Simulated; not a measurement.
# Simulated STM of Rh(110)-(2x1)-N added row, part 2 of 2

Aim: Tersoff-Hamann images and vacuum spectra of Rh(110)-(2x1)-N added row.

Plane-wave DFT, PBEsol, built-in PAW (the session's first sound run).

So far, work function, upper face (eV): step 2 (relaxation) 4.98; step 3 (band densities for the images) 4.97.

## Step 4: Varying the input

A run with a changed input: it repeats the earlier run that gave the images with kpoints.mp_grid.grid from [16, 12, 1] to [4, 3, 1]; its output block differs too.

input.yaml reads:

```yaml
crystal:
  lattice:
    - [3.8, 0.0, 0.0]
    - [0.0, 5.374011537, 0.0]
    - [0.0, 0.0, 22.474011537]
  atoms:
    - { symbol: Rh, position: [0.0, 0.0, 0.3782146319] }
    - { symbol: Rh, position: [0.0, 0.5, 0.3782146319] }
    - { symbol: Rh, position: [0.5, 0.25, 0.43799492] }
    - { symbol: Rh, position: [0.5, 0.75, 0.43799492] }
    - { symbol: Rh, position: [0.0, 0.0, 0.4917588704] }
    - { symbol: Rh, position: [0.0, 0.5, 0.4968008728] }
    - { symbol: Rh, position: [0.5, 0.2598271524, 0.5555173441] }
    - { symbol: Rh, position: [0.5, 0.7401728476, 0.5555173441] }
    - { symbol: Rh, position: [0.0, 0.0, 0.6112195898] }
    - { symbol: "N", position: [0.5, 0.0, 0.6164715667] }
kpoints:
  mp_grid: { grid: [4, 3, 1] }
hamiltonian:
  xc: pbesol
scf:
  occupations: { method: fermi_dirac, width: 0.05 }
  convergence: { dr2_threshold: 1.0e-09 }
  n_extra_bands: 22
efield:
  axis: 3
  dipole_correction: true
  ramp_position: 0.97
  ramp_width: 0.06
output:
  band_densities: [{ e_range: [-1.0, 0] }, { e_range: [0, 1.0] }]
  write_potential: true
  write_density: true
  volumetric_format: npy
```

Started as:

```bash
$ dft run input.yaml --threads 4 --pin off --max-ram 6144MiB --backend cpu --events-out ev --progress --plain --runs-dir out
```

Run time: 11 s. Hardware: 4 threads of Arm Neoverse V1, shared host; peak memory 1.2 GiB; 44 s of CPU time.

```csv
quantity,this run,earlier run,difference
"work function, upper face (eV)",5.045,4.974,0.071
"work function, lower face (eV)",4.733,4.704,0.029
dipole along the normal (e·Å),-0.03517,-0.03051,-0.0047
decay constant at -1 V (Å⁻¹),1.286,1.282,0.0043
"corrugation at -1 V, setpoint from 3 Å (Å)",0.9403,1.060,-0.12
decay constant at +1 V (Å⁻¹),1.183,1.187,-0.0035
"corrugation at +1 V, setpoint from 3 Å (Å)",1.851,1.414,0.44
```

What moves beyond 0.01 in its unit (for the dipole 0.5 % and 5e-5 e·Å, for corrugations under 0.1 Å a tenth of their size): corrugation at +1 V, setpoint from 3 Å (+0.437 Å), dipole along the normal (-0.00467 e·Å), corrugation at -1 V, setpoint from 3 Å (-0.12 Å), work function, upper face (+0.0707 eV) and work function, lower face (+0.0294 eV).

The change shows in the results, which are not taken further.

## Step 5: A changed input: scf.n_extra_bands = 4

Another changed input: it repeats the earlier run that gave the images with scf.n_extra_bands from 22 to 4; its output block differs too.

input.yaml, as its differences from that of step 4:

```diff
@@ -17,3 +17,3 @@
 kpoints:
-  mp_grid: { grid: [4, 3, 1] }
+  mp_grid: { grid: [16, 12, 1] }
 hamiltonian:
@@ -23,3 +23,3 @@
   convergence: { dr2_threshold: 1.0e-09 }
-  n_extra_bands: 22
+  n_extra_bands: 4
 efield:
```

It took 3.9 min on 4 threads; peak memory 2.8 GiB; 16 min of CPU time.

Tip height over the top atom over a1 and a2. Constant current at the density 8.779e-05 e/Å^3, sample bias -1 V.

Ten even steps from '0' (2.27 Å) to '9' (3.33 Å):
```
999999888777777777788899999
999998888777666677788889999
998888877766666666777888889
888877766655555555666777888
777666655544444444555666677
555555444333322333344455555
444433332221111112223333444
222222211100000000111222222
222211110000000000001111222
222222211100000000111222222
444433332221111112223333444
555555444333322333344455555
777666655544444444555666677
888877766655555555666777888
998888877766666666777888889
999998888777666677788889999
999999888777777777788899999
999999988877777777888999999
```
Columns: a1 from 0 to 0.963; rows upwards: a2 from 0 to 0.944.

Tip height over the top atom over a1 and a2. Constant current at the density 1.283e-04 e/Å^3, sample bias +1 V.

Ten even steps from '_' (1.97 Å) to '@' (3.38 Å):
```
@@@@@@@@@@@@@@%%%%%%%%%%########%%%%%%%%%%@@@@@@@@@@@@
@@@@@@@@@@@@%%%%%%%%################%%%%%%%%@@@@@@@@@@
@@@@@@%%%%%%%%%%########********########%%%%%%%%%%@@@@
%%%%%%%%%%########********++++********########%%%%%%%%
##########********++++++========++++++********########
********++++++++======------------======++++++++******
==============----::::::........::::::----============
----------::::::......____________......::::::--------
------::::::::....____________________....::::::::----
----------::::::......____________......::::::--------
==============----::::::........::::::----============
********++++++++======------------======++++++++******
##########********++++++========++++++********########
%%%%%%%%%%########********++++********########%%%%%%%%
@@@@@@%%%%%%%%%%########********########%%%%%%%%%%@@@@
@@@@@@@@@@@@%%%%%%%%################%%%%%%%%@@@@@@@@@@
@@@@@@@@@@@@@@%%%%%%%%%%########%%%%%%%%%%@@@@@@@@@@@@
@@@@@@@@@@@@@@@@%%%%%%%%########%%%%%%%%@@@@@@@@@@@@@@
```
Columns: a1 from 0 to 0.963; rows upwards: a2 from 0 to 0.944.

| quantity | this run | earlier run | difference |
| --- | --- | --- | --- |
| work function, upper face (eV) | 4.974 | 4.974 | -9.3e-6 |
| work function, lower face (eV) | 4.704 | 4.704 | -2.5e-5 |
| dipole along the normal (e·Å) | -0.03051 | -0.03051 | -1.8e-6 |
| decay constant at -1 V (Å⁻¹) | 1.282 | 1.282 | -6.9e-6 |
| corrugation at -1 V, setpoint from 3 Å (Å) | 1.060 | 1.060 | -7.6e-7 |
| decay constant at +1 V (Å⁻¹) | 1.187 | 1.187 | -5.7e-6 |
| corrugation at +1 V, setpoint from 3 Å (Å) | 1.414 | 1.414 | -1.8e-6 |

Nothing in the table moves by 0.01 in its unit (for the dipole 0.5 % and 5e-5 e·Å).

## Step 6: Outcome

```yaml
work_function: 4.97 eV
filled_states_sample_bias_minus_0p3_v_setpoint_the_mean_density_at_3_a: corrugation 1.0 Å, highest over Rh
filled_states_sample_bias_minus_0p3_v_setpoint_the_mean_density_at_5_a: corrugation 0.49 Å, highest over Rh
filled_states_sample_bias_minus_1_v_setpoint_the_mean_density_at_3_a: corrugation 1.1 Å, highest over Rh
filled_states_sample_bias_minus_1_v_setpoint_the_mean_density_at_5_a: corrugation 0.46 Å, highest over Rh
filled_states_sample_bias_minus_2_v_setpoint_the_mean_density_at_3_a: corrugation 0.92 Å, highest over Rh
filled_states_sample_bias_minus_2_v_setpoint_the_mean_density_at_5_a: corrugation 0.44 Å, highest over Rh
empty_states_sample_bias_plus_0p3_v_setpoint_the_mean_density_at_3_a: corrugation 1.5 Å, highest over Rh
empty_states_sample_bias_plus_0p3_v_setpoint_the_mean_density_at_5_a: corrugation 0.77 Å, highest over Rh
empty_states_sample_bias_plus_1_v_setpoint_the_mean_density_at_3_a: corrugation 1.4 Å, highest over Rh
empty_states_sample_bias_plus_1_v_setpoint_the_mean_density_at_5_a: corrugation 0.62 Å, highest over Rh
empty_states_sample_bias_plus_2_v_setpoint_the_mean_density_at_3_a: corrugation 1.3 Å, highest over Rh
empty_states_sample_bias_plus_2_v_setpoint_the_mean_density_at_5_a: corrugation 0.63 Å, highest over Rh
```

In words: The bright spots lie over Rh in the filled states and over Rh in the empty states, with corrugations from 0.44 to 1.5 Å. Between 3 and 5 Å the density falls as exp(−2κz) with κ from 1.19 to 1.30 Å⁻¹, so the current drops by a factor of 11 to 14 per ångström. The Tersoff-Hamann model takes an s-wave tip and leaves out forces between tip and sample. The in-plane cell was held at the value typed in, not relaxed. Spin-orbit coupling is left out, which matters for the bands of elements this heavy.

[Logs are printed without paths, hosts, clocks, repeated set-up lines and the standing remarks that a program may print on its own settings, such as how far it seeks lower states.]

[Hosts, paths, dates, database ids (printed as entryN), source tags and the programs' standing remarks are cut or masked in the printed files.]
